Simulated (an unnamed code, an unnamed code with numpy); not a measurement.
# NaLiH2 (invented, alpha-NaFeO2 type): hot electrons and the phonons, part 2 of 3

Wanted: frequencies and pressure of NaLiH2 (invented, alpha-NaFeO2 type) with hot electrons and cold ions. The cell was relaxed beforehand at this level; its volume lies 15.2 % under that of the starting entry.

unnamed code; DFT LDA, scalar-relativistic, plane waves, PAW.

So far. Step 5 (Ground state, smearing width 0.3 eV, width 0.3 eV): Against step 3 (now smearing width 0.3 eV and width 0.3 eV), the free energy moves by -0.1 meV an atom and the gap on the ground-state mesh stays at 3.87 eV. The relaxed cell has a = 3.060, c = 15.058 Å (conventional setting).

### 6. Phonons, smearing width 0.3 eV, width 0.3 eV

Against step 4, at the same geometry, the smearing width changes.

input.yaml

```yaml
crystal:
  lattice:
    - [1.5301926312, 0.8834572857, 5.0194818937]
    - [-1.5301926312, 0.8834572857, 5.0194818937]
    - [0.0, -1.7669140969, 5.0194819772]
  atoms:
    - { symbol: Li, position: [1.0, 0.0, 0.0] }
    - { symbol: Na, position: [0.5, 0.5, 0.5] }
    - { symbol: H, position: [0.2608989588, 0.2608989588, 0.2608989588] }
    - { symbol: H, position: [0.7391010412, 0.7391010412, 0.7391010412] }
kpoints:
  mp_grid: { grid: [12, 12, 12] }
hamiltonian:
  xc: lda
scf:
  occupations: { method: fermi_dirac, width: 0.3 }
  n_extra_bands: 10
output:
  eigenvalues: true
phonons:
  method: dfpt
```

Command:

```bash
$ dft run input.yaml --threads 4 --pin off --max-ram 8192MiB --backend cpu --events-out ev --progress --plain --runs-dir out
```

Numbers of over 12 decimals in the logs are rounded to 6 here.

The log of the run:

```text
[...]
Crystal: 4 atoms, lattice volume = 40.714 Å³
Basis set: ecut = 420 eV, 803 PW (Γ), exchange–correlation on 72×72×72 points (8 copies of the dense FFT grid, shifted against one another)
Bands: 17, of which v1, the nominal top of the filled ones, is band 7 counted from 1 (6 counted from 0)
Symmetry: 12 space group operations
k-points: 476 of 1728 (irreducible under 2 space group operations, time reversal used)
[...]
k-point 2: bands = [... 3 lower, -21.1192, -21.0788, -3.0953, -0.0745, 5.4916, 10.3262, 12.7741, 13.9690, ... 6 higher]
  k-point 475: bands = [... 3 lower, -21.0678, -21.0678, -2.4427, -2.3787, 8.4288, 10.8587, 13.9848, 15.0595, ... 6 higher]
[...]
ASR residual: 3.311e-5 → 0.000e0 eV/Å²; symmetrization residual: 7.952e-6 eV/Å²
  ASR residual per site (eV/Å²): 3.67e-6 3.31e-5 4.87e-6 4.87e-6
[...]
[key lines of the parts left out:]
SCF converged after 8 iterations
Free energy (F): -1700.721827 eV
Fermi energy:    3.193058 eV
```

Elapsed: 41 s, on 4 threads of Arm Neoverse V2, shared host; peak memory 0.93 GiB; 2.6 min of CPU time.

Against step 4 (now smearing width 0.3 eV and width 0.3 eV), the free energy moves by -0.1 meV an atom and the gap on the ground-state mesh stays at 3.87 eV.

### 7. Ground state, smearing width 0.7 eV, width 0.7 eV

The geometry of step 5 again, with the smearing width changed.

input.yaml, as its differences from that of step 6:

```diff
@@ -15,7 +15,8 @@
 scf:
-  occupations: { method: fermi_dirac, width: 0.3 }
+  occupations: { method: fermi_dirac, width: 0.7 }
   n_extra_bands: 10
 output:
+  forces: true
+  stress: true
   eigenvalues: true
-phonons:
-  method: dfpt
+  populations: true
```

The log of the run:

```text
[...]
Crystal: 4 atoms, lattice volume = 40.714 Å³
Basis set: ecut = 420 eV, 803 PW (Γ), FFT grids on a1−a3, a2−a3, a3
Bands: 17, of which v1, the nominal top of the filled ones, is band 7 counted from 1 (6 counted from 0)
Symmetry: 12 space group operations
[...]
k-points: 189 of 1728
[...]
k-point 2: bands = [... 3 lower, -21.0953, -21.0548, -3.1194, -0.1058, 5.4839, 10.3082, 12.7470, 13.9587, ... 6 higher]
  k-point 188: bands = [... 3 lower, -21.0438, -21.0438, -2.4705, -2.4001, 8.4134, 10.8411, 13.9578, 15.0328, ... 6 higher]
--- Löwdin populations: 4 sites ---
  site symbol       q [e]
     0     Li      2.4024
     1     Na      8.4306
     2      H      1.5308
     3      H      1.5308
  spilling = 0.007522 (of n_electrons = 14.000000)
[key lines of the parts left out:]
SCF converged after 6 iterations
Free energy (F): -1700.790542 eV
Fermi energy:    3.173230 eV
P = ⅓ Tr σ = 0.4769 GPa (4.769 kbar)
```

Elapsed: 1.4 s, on 4 threads; peak memory 0.39 GiB.

Against step 5 (now smearing width 0.7 eV and width 0.7 eV), the free energy moves by -17.2 meV an atom, the gap on the ground-state mesh goes from 3.87 to 3.90 eV and the pressure goes from 0.00 to 0.48 GPa.

### 8. Phonons, smearing width 0.7 eV, width 0.7 eV

The geometry of step 6 again, with the smearing width changed.

input.yaml, as its differences from that of step 7:

```diff
@@ -18,5 +18,4 @@
 output:
-  forces: true
-  stress: true
   eigenvalues: true
-  populations: true
+phonons:
+  method: dfpt
```

The log of the run:

```text
[...]
Crystal: 4 atoms, lattice volume = 40.714 Å³
Basis set: ecut = 420 eV, 803 PW (Γ), exchange–correlation on 72×72×72 points (8 copies of the dense FFT grid, shifted against one another)
Bands: 17, of which v1, the nominal top of the filled ones, is band 7 counted from 1 (6 counted from 0)
Symmetry: 12 space group operations
k-points: 476 of 1728 (irreducible under 2 space group operations, time reversal used)
[...]
k-point 2: bands = [... 3 lower, -21.0953, -21.0548, -3.1194, -0.1058, 5.4839, 10.3082, 12.7470, 13.9587, ... 6 higher]
  k-point 475: bands = [... 3 lower, -21.0437, -21.0437, -2.4705, -2.4001, 8.4133, 10.8411, 13.9578, 15.0327, ... 6 higher]
[...]
ASR residual: 1.896e-4 → 0.000e0 eV/Å²; symmetrization residual: 7.910e-6 eV/Å²
  ASR residual per site (eV/Å²): 3.99e-5 1.90e-4 4.87e-5 4.87e-5
[...]
[key lines of the parts left out:]
SCF converged after 8 iterations
Free energy (F): -1700.790542 eV
Fermi energy:    3.173227 eV
```

The job ended after 42 s (4 threads; peak memory 0.94 GiB; 2.7 min of CPU time).

Against step 6 (now smearing width 0.7 eV and width 0.7 eV), the free energy moves by -17.2 meV an atom and the gap on the ground-state mesh goes from 3.87 to 3.90 eV.

### 9. The series

This step: DFT LDA, scalar-relativistic, plane waves, PAW (unnamed code with numpy post-processing).

At the cell of the ground state; adiabatic phonons, no LO-TO term. Series, by row:

| Fermi-Dirac width x as an electron temperature (eV) | electron temperature (K) | pressure change (GPa) | gap between the band sets (eV) | Fermi level - valence top (eV) | largest force component (eV/Å) | highest Γ mode (cm⁻¹) | lowest optical Γ mode (cm⁻¹) | lowest mode off Γ (cm⁻¹) |
| --- | --- | --- | --- | --- | --- | --- | --- | --- |
| 0.05 | 580 | 0 | 3.874 | 1.992 | 1.00e-4 | 972.8 | 191.5 | - |
| 0.3 | 3481 | 0.003 | 3.874 | 2.071 | 2.00e-4 | 972.5 | 191.5 | - |
| 0.7 | 8123 | 0.476 | 3.905 | 2.09 | 0.0277 | 942.3 | 192.8 | - |

Frequency against Fermi-Dirac width x as an electron temperature:

| Fermi-Dirac width x as an electron temperature (eV) | highest Γ mode (cm⁻¹) | lowest optical Γ mode (cm⁻¹) |
| --- | --- | --- |
| 0.050 | 973 | 192 |
| 0.300 | 972 | 192 |
| 0.700 | 942 | 193 |

### 10. Dispersion with thermal carriers, carrier screening no

The reference: the carriers enter the force constants, but the long-range dipole term is left unscreened.

This step: DFT LDA, scalar-relativistic, plane waves, PAW (unnamed code).

input.yaml, the sections that differ from step 8:

```yaml
kpoints:
  mp_grid: { grid: [16, 16, 16] }
scf:
  occupations: { method: fermi_dirac, width: 0.2 }
  n_extra_bands: 10
phonons:
  method: dfpt
  qmesh: [2, 2, 2]
  temperatures: { t_max: 1000, t_step: 50 }
  qpath:
    path:
      - [[0.0, 0.0, 0.0], [0.5, 0.5, 0.5], [0.81268134, 0.18731866, 0.5]]
      - [[0.5, -0.18731866, 0.18731866], [0.5, 0.0, 0.0], [0.0, 0.0, 0.0], [0.34365933, -0.34365933, 0.0]]
      - [[0.65634067, 0.0, 0.34365933], [0.5, 0.0, 0.5], [0.0, 0.0, 0.0]]
    npoints: 10
# crystal, hamiltonian, output: as in step 8
```

The log of the run:

```text
Warning: phonons: the dynamical matrix that this run interpolates holds no multipole term above the dipole-dipole one, and a site of this crystal is no centre of inversion, so its interpolated transverse optical and acoustic branches and sound speeds can stay off near Gamma, and the density of states and the thermodynamics with them. What a run solves at a wave vector of phonons.qpoints, Gamma apart, where the deck admits one, is free of this, and under fd what a larger phonons.supercell samples
[...]
Crystal: 4 atoms, lattice volume = 40.714 Å³
Basis set: ecut = 420 eV, 803 PW (Γ), exchange–correlation on 72×72×72 points (8 copies of the dense FFT grid, shifted against one another)
Bands: 17, of which v1, the nominal top of the filled ones, is band 7 counted from 1 (6 counted from 0)
Symmetry: 12 space group operations
k-points: 417 of 4096
[...]
SCF iter   1: F=—  HF=-1700.747472 eV  |F-HF|=—  |Δ(HF+E_count)|=         —  Δρ=1.26e-2  dr2=5.23e-2  ethr=1.77e-3  ⟨swp⟩=5.0  Hψ=35467  notcnv=0  defer=519
[...]
SCF iter   8: F=-1700.721536 eV  HF=-1700.721536 eV  |F-HF|=9.09e-13  |Δ(HF+E_count)|=  2.89e-11  Δρ=2.23e-8  dr2=1.07e-13  ethr=1.00e-12  ⟨swp⟩=9.0  Hψ=27957  notcnv=0
SCF 1 converged in 8 iterations: F = -1700.721536 eV  dr2 = 1.07e-13
[...]
SCF iter   3: F=-1700.721536 eV  HF=-1700.721536 eV  |F-HF|=2.05e-12  |Δ(HF+E_count)|=  8.19e-12  Δρ=5.31e-8  dr2=2.55e-12  ethr=1.00e-12  ⟨swp⟩=3.0  Hψ=14289  notcnv=0
SCF 2 converged in 3 iterations: F = -1700.721536 eV  dr2 = 2.55e-12
k-points: 1098 of 4096 (irreducible under 2 space group operations, time reversal used)
[...]
SCF iter   2: F=-1700.721532 eV  HF=-1700.721532 eV  |F-HF|=4.09e-12  |Δ(HF+E_count)|=  5.39e-11  Δρ=1.41e-7  dr2=9.63e-12  ethr=1.00e-12  ⟨swp⟩=6.2  Hψ=99541  notcnv=0
SCF 3 converged in 2 iterations: F = -1700.721532 eV  dr2 = 9.63e-12
NSCF: frozen V_eff on 5 k-points
[...]
DFPT response loops at q = (0, 0, 0) (fractional): preconditioner auto → Kerker (q_TF=auto, 2.284 Å⁻¹) (partly filled bands, converged f_vac=0.000); β = 1.00, the filter's whole step (`scf.mixing.beta` (0.50) is not read by the response loops under this deck's `scf.mixing.preconditioner`; to damp them name `kerker` or `kerker_dos`, under which they read `scf.mixing.beta`, and type it under 1.00, their step now; both keys bind the ground state too); Broyden in place of MSR1
[...]
SCF converged after 8 iterations
Free energy (F): -1700.721536 eV
[...]
Internal energy: -1700.721482 eV  (E = F + TS)
E sigma→0 (E₀):  -1700.721509 eV
Entropy (-TS):   -0.000055 eV (-0.014 meV/atom)
Fermi energy:    3.178160 eV
[...]
--- Band table (eV; the first three rows and the last of 417) ---
  k-point 0: bands = [... 3 lower, -21.0680, -21.0680, -3.5752, -0.4111, 4.9960, 13.3540, 15.0210, 15.8144, ... 6 higher]
  k-point 1: bands = [... 3 lower, -21.0759, -21.0697, -3.5066, -0.3617, 5.0665, 12.7221, 14.5929, 15.3148, ... 6 higher]
  k-point 2: bands = [... 3 lower, -21.0983, -21.0745, -3.3030, -0.2172, 5.2765, 11.3409, 13.6080, 14.4974, ... 6 higher]
  k-point 416: bands = [... 3 lower, -21.0681, -21.0681, -2.4424, -2.3785, 8.4289, 10.8589, 13.9851, 15.0598, ... 6 higher]
--- Phonons (Γ-DFPT): 6 representative perturbations + reference (Σ response iterations 24) ---
  ASR residual: 3.597e-5 → 0.000e0 eV/Å²; symmetrization residual: 1.312e-6 eV/Å²
  ASR residual per site (eV/Å²): 3.48e-6 3.60e-5 4.69e-6 4.69e-6
[...]
Unit cell's response to a homogeneous field, on a k mesh of 16×16×16: 2 representative field directions (Σ response iterations 13)
  ε∞ (high-frequency dielectric tensor):
        3.835201     0.000000     0.000000
        0.000000     3.835201    -0.000000
       -0.000000    -0.000000     3.715391
  ε⁰ (static dielectric tensor): not given — the deck does not say what the cell's rigid motions are, and on a molecule in a box or a wire the rigid rotations would enter the sum over the modes at Γ. For a crystal or a slab, whose only rigid motions are the translations, set phonons.rigid_motions: translations.
  Born effective charges Z* (e; rows j = field, columns β = displacement):
    site 0:
         1.04809   -0.00000   -0.00000
         0.00000    1.04809   -0.00000
         0.00000   -0.00000    0.80953
    site 1:
         0.89476   -0.00000    0.00000
         0.00000    0.89476    0.00000
         0.00000    0.00000    1.01498
    site 2:
        -0.97142    0.00000    0.00000
         0.00000   -0.97142    0.00000
         0.00000    0.00000   -0.91225
    site 3:
        -0.97142    0.00000   -0.00000
         0.00000   -0.97142    0.00000
         0.00000    0.00000   -0.91225
  Z* charge neutrality: 1.130e-5 e pre-enforcement
  k-mesh period / interband length: 49.0 Å / 1.58 Å = 31.03 at k = (0.0000, -0.5000, -0.5000), direct gap 3.921 eV — 14 or more, which is no proof of convergence
  optical modes at Γ without the LO–TO term, one row a degenerate level:
      ω (cm⁻¹)  modes    IR ((D/Å)²/amu)
        191.51      2             1.3825
        387.90      1             0.5649
        568.11      2            93.9203
        643.47      1            40.7420
        699.27      2             0.0000
        972.84      1             0.0000
  optical modes at Γ + LO–TO along q̂ = [1.0000, 0.0000, 0.0000]:
      ω (cm⁻¹)  modes    IR ((D/Å)²/amu)
        191.51      1             0.6913
        198.91      1             0.0644
        387.90      1             0.5649
        568.11      1            46.9601
        643.47      1            40.7420
        699.27      2             0.0000
        972.84      1             0.0000
        985.26      1            47.5870
  optical modes at Γ + LO–TO along q̂ = [0.0000, 1.0000, 0.0000]:
      ω (cm⁻¹)  modes    IR ((D/Å)²/amu)
        191.51      1             0.6913
        198.91      1             0.0644
        387.90      1             0.5649
        568.11      1            46.9601
        643.47      1            40.7420
        699.27      2             0.0000
        972.84      1             0.0000
        985.26      1            47.5870
  optical modes at Γ + LO–TO along q̂ = [0.0000, 0.0000, 1.0000]:
      ω (cm⁻¹)  modes    IR ((D/Å)²/amu)
        191.51      2             1.3825
        391.10      1             0.0548
        568.11      2            93.9203
        699.27      2             0.0000
        972.84      1             0.0000
        996.99      1            41.2521
--- Phonons (arbitrary-q DFPT): 4 irreducible q on the 2×2×2 mesh ---
  q = [0.0000, 0.0000, 0.0000] (star 1, of the zone-centre solve; hermiticity 6.94e-7, symmetrization 9.50e-8): -0.00 -0.00 0.00 191.51 191.51 387.90 568.11 568.11 643.47 699.27 699.27 972.84
  q = [0.0000, 0.0000, -0.5000] (star 3, 9 solved perturbations on 1098 of 4096 k-point pairs; hermiticity 1.60e-7, symmetrization 3.92e-8): 153.23 171.61 225.59 257.35 296.21 351.10 718.49 726.36 790.40 797.31 917.66 934.84
  q = [0.0000, -0.5000, -0.5000] (star 3, 6 solved perturbations in 9450 linear systems a pass and spin channel, the states on 2052 of 4096 k-point pairs; hermiticity 1.64e-5, symmetrization 8.21e-6): 139.69 147.26 229.57 232.18 318.19 380.85 684.41 709.73 760.44 777.30 935.25 965.22
[...]
sum rule: each row above includes the acoustic sum rule's correction from the zone centre's row sums; it moved no ω² by more than (1.13 cm⁻¹)²
  mesh force constants: q→R imaginary residual 7.29e-18; ASR residual 3.597e-5 → 0.000e0 eV/Å²; symmetrization residual 1.332e-15 eV/Å²
  interpolated dispersion: 74 rows × 12 modes
  density of states and harmonic sums: on the 24×24×24 q-mesh, interpolated from the force constants of a 2×2×2 supercell (with the dipole–dipole term)
  largest difference from the sums on the solved wave vectors: F 4.64e-2 eV, S 7.99e-5 and C_V 3.11e-5 eV/K
  zero-point energy: 0.381854 eV/cell   skipped modes (ω ≤ 0): 3   left out of the sums: 1.81e-5 of the cell's modes: C_V's classical limit lies that fraction below 3 k_B per atom; for a crystal, a wire or a layer, F and S can be off by more, and a phonons.interpolated_qmesh denser along its periods is the remedy for the sampling
```

Elapsed: 7 min, on 4 threads; peak memory 2.6 GiB.

Numbers from this step:

* free energy: -1700.7215 eV
* energy per atom: -425.1804 eV
* ε static absent: rigid_motions_undeclared
* lowest on path: 0 cm⁻¹
* zero point energy: 0.3819 eV/cell
* unstable on mesh: no
* share imaginary: 0
* highest frequency: 996.9 cm⁻¹
* mean frequency: 513.3 cm⁻¹
* phonon gap: 390.2, 568.1 cm⁻¹, widest gap in the spectrum
* Debye temperature moment2: 1105 K, from the second moment of the spectrum
* log mean frequency: 411 cm⁻¹
* gap on the ground-state mesh: 3.874 eV
* direct gap on the ground-state mesh: 3.921 eV

ε∞:

```
3.84 0.00 0.00
0.00 3.84 0.00
0.00 0.00 3.72
```

Born charge (rows field, columns displacement) (e), principal values of the symmetric part by kind of site:

| atom | atoms with these values | low | middle | high | mean |
| --- | --- | --- | --- | --- | --- |
| Li1 | 1 | 0.81 | 1.05 | 1.05 | 0.97 |
| Na2 | 1 | 0.89 | 0.89 | 1.01 | 0.93 |
| H3 | 2 | -0.97 | -0.97 | -0.91 | -0.95 |

In full for H3:

```
-0.97  0.00  0.00
 0.00 -0.97  0.00
 0.00  0.00 -0.91
```

LO-TO term included. The phonon branches at the labelled points (cm⁻¹):

| point | branch 1 | branch 2 | branch 3 | branch 4 | branch 9 | branch 10 | branch 11 | branch 12 |
| --- | --- | --- | --- | --- | --- | --- | --- | --- |
| Γ | 0 | 0 | 0 | 192 | 699 | 699 | 973 | 997 |
| halfway | 75 | 75 | 122 | 183 | 694 | 694 | 978 | 995 |
| T | 114 | 114 | 168 | 168 | 687 | 687 | 986 | 991 |
| halfway | 138 | 162 | 183 | 220 | 715 | 740 | 943 | 959 |
| H2 | 144 | 209 | 213 | 284 | 799 | 832 | 886 | 891 |
| jump to H0 | 144 | 209 | 213 | 284 | 799 | 832 | 886 | 891 |
| halfway | 157 | 180 | 239 | 270 | 805 | 815 | 895 | 905 |
| L | 153 | 172 | 226 | 257 | 790 | 797 | 918 | 935 |
| halfway | 122 | 127 | 193 | 209 | 725 | 811 | 905 | 977 |
| Γ | 0 | 0 | 0 | 192 | 699 | 699 | 973 | 986 |
| halfway | 126 | 147 | 208 | 228 | 749 | 824 | 889 | 969 |
| S0 | 145 | 209 | 214 | 291 | 796 | 857 | 862 | 892 |
| jump to S2 | 145 | 209 | 214 | 291 | 796 | 857 | 862 | 892 |
| halfway | 140 | 172 | 224 | 253 | 771 | 791 | 914 | 943 |
| F | 140 | 147 | 230 | 232 | 760 | 777 | 935 | 965 |
| halfway | 120 | 120 | 194 | 211 | 734 | 778 | 924 | 983 |
| Γ | 0 | 0 | 0 | 192 | 699 | 699 | 973 | 987 |

The phonon density of states has structure finer than the step of the table below, so its rows give means over 50 cm⁻¹, whole bins alone (the curve runs from 5 to 995 cm⁻¹). Peaks (cm⁻¹: height): 145.0: 0.0592, 225.0: 0.0431, 315.0: 0.0306, 345.0: 0.0385, 715.0: 0.0300, 935.0: 0.0224.

Tetrahedra on 24 24 24, mean over bins of 10 cm⁻¹. The phonon density of states by wavenumber; means over each step:

| wavenumber (cm⁻¹) | phonon density of states (1/cm⁻¹/cell) |
| --- | --- |
| 50 | 9.3e-4 |
| 100 | 0.00648 |
| 150 | 0.0320 |
| 200 | 0.0232 |
| 250 | 0.0208 |
| 300 | 0.0170 |
| 350 | 0.0187 |
| 400 | 8.5e-4 |
| 450 | 0 |
| 500 | 0 |
| 550 | 1.3e-4 |
| 600 | 0.00365 |
| 650 | 0.00810 |
| 700 | 0.0236 |
| 750 | 0.0280 |
| 800 | 0.0130 |
| 850 | 0.00491 |
| 900 | 0.0138 |
| 950 | 0.0205 |

Harmonic. Thermo, by row:

| T (K) | F_vib (meV/atom) | S (J/mol-atom/K) | C_V (J/mol-atom/K) |
| --- | --- | --- | --- |
| 0 | 95.46 | 0 | 0 |
| 50 | 95.4 | 0.522 | 1.647 |
| 100 | 94.55 | 2.989 | 5.838 |
| 150 | 92.23 | 5.967 | 8.897 |
| 200 | 88.38 | 8.873 | 11.37 |
| 250 | 83.05 | 11.65 | 13.56 |
| 300 | 76.32 | 14.29 | 15.45 |
| 350 | 68.26 | 16.8 | 17.02 |
| 400 | 58.94 | 19.16 | 18.3 |
| 450 | 48.43 | 21.38 | 19.33 |
| 500 | 36.81 | 23.46 | 20.16 |
| 550 | 24.14 | 25.41 | 20.84 |
| 600 | 10.49 | 27.25 | 21.39 |
| 650 | -4.08 | 28.98 | 21.84 |
| 700 | -19.52 | 30.61 | 22.21 |
| 750 | -35.79 | 32.15 | 22.53 |
| 800 | -52.83 | 33.62 | 22.79 |
| 850 | -70.62 | 35.01 | 23.02 |
| 900 | -89.1 | 36.33 | 23.21 |
| 950 | -108.3 | 37.59 | 23.37 |
| 1000 | -128.1 | 38.79 | 23.52 |

Table of C_V, S by temperature; values in J/mol-atom/K:

| temperature (K) | C_V | S |
| --- | --- | --- |
| 0 | 0 | 0 |
| 50 | 1.65 | 0.522 |
| 100 | 5.84 | 2.99 |
| 150 | 8.90 | 5.97 |
| 200 | 11.4 | 8.87 |
| 250 | 13.6 | 11.7 |
| 300 | 15.4 | 14.3 |
| 350 | 17.0 | 16.8 |
| 400 | 18.3 | 19.2 |
| 450 | 19.3 | 21.4 |
| 500 | 20.2 | 23.5 |
| 550 | 20.8 | 25.4 |
| 600 | 21.4 | 27.2 |
| 650 | 21.8 | 29.0 |
| 700 | 22.2 | 30.6 |
| 750 | 22.5 | 32.2 |
| 800 | 22.8 | 33.6 |
| 850 | 23.0 | 35.0 |
| 900 | 23.2 | 36.3 |
| 950 | 23.4 | 37.6 |
| 1000 | 23.5 | 38.8 |

No LO-TO term; unit eigenvectors of the mass-weighted matrix. Modes at Γ, with each element's share of the kinetic energy:

| mode | frequency (cm⁻¹) | symmetry | Li % | Na % | H % |
| --- | --- | --- | --- | --- | --- |
| 1 | 0.0 | - | 22 | 72 | 6 |
| 2 | 0.0 | - | 22 | 72 | 6 |
| 3 | 0.0 | - | 22 | 72 | 6 |
| 4 | 191.5 | Eu | 75 | 24 | 0 |
| 5 | 191.5 | Eu | 75 | 24 | 0 |
| 6 | 387.9 | A2u | 68 | 27 | 5 |
| 7 | 568.1 | Eu | 3 | 4 | 93 |
| 8 | 568.1 | Eu | 3 | 4 | 93 |
| 9 | 643.5 | A2u | 11 | 1 | 88 |
| 10 | 699.3 | Eg | 0 | 0 | 100 |
| 11 | 699.3 | Eg | 0 | 0 | 100 |
| 12 | 972.8 | A1g | 0 | 0 | 100 |

Displacements in mode 5 (191.5 cm⁻¹), the largest set to 1:
```
Li1  1.00  0.04  0.00
Na2 -0.31 -0.01  0.00
H3   0.12  0.01  0.00
H4   0.12  0.01  0.00
```

Displacements in mode 12 (972.8 cm⁻¹), the largest set to 1:
```
Li1  0.00  0.00  0.00
Na2  0.00  0.00  0.00
H3   0.00  0.00  1.00
H4   0.00  0.00 -1.00
```

[end of part 2 of 3]

[Launcher and loader lines and one remark on files are left out of these logs.]

[Logs are printed without paths, hosts, clocks, repeated set-up lines and the standing remarks that a program may print on its own settings, such as how far it seeks lower states.]

[Hosts, paths, dates, database ids (printed as entryN), source tags and the programs' standing remarks are cut or masked in the printed files.]
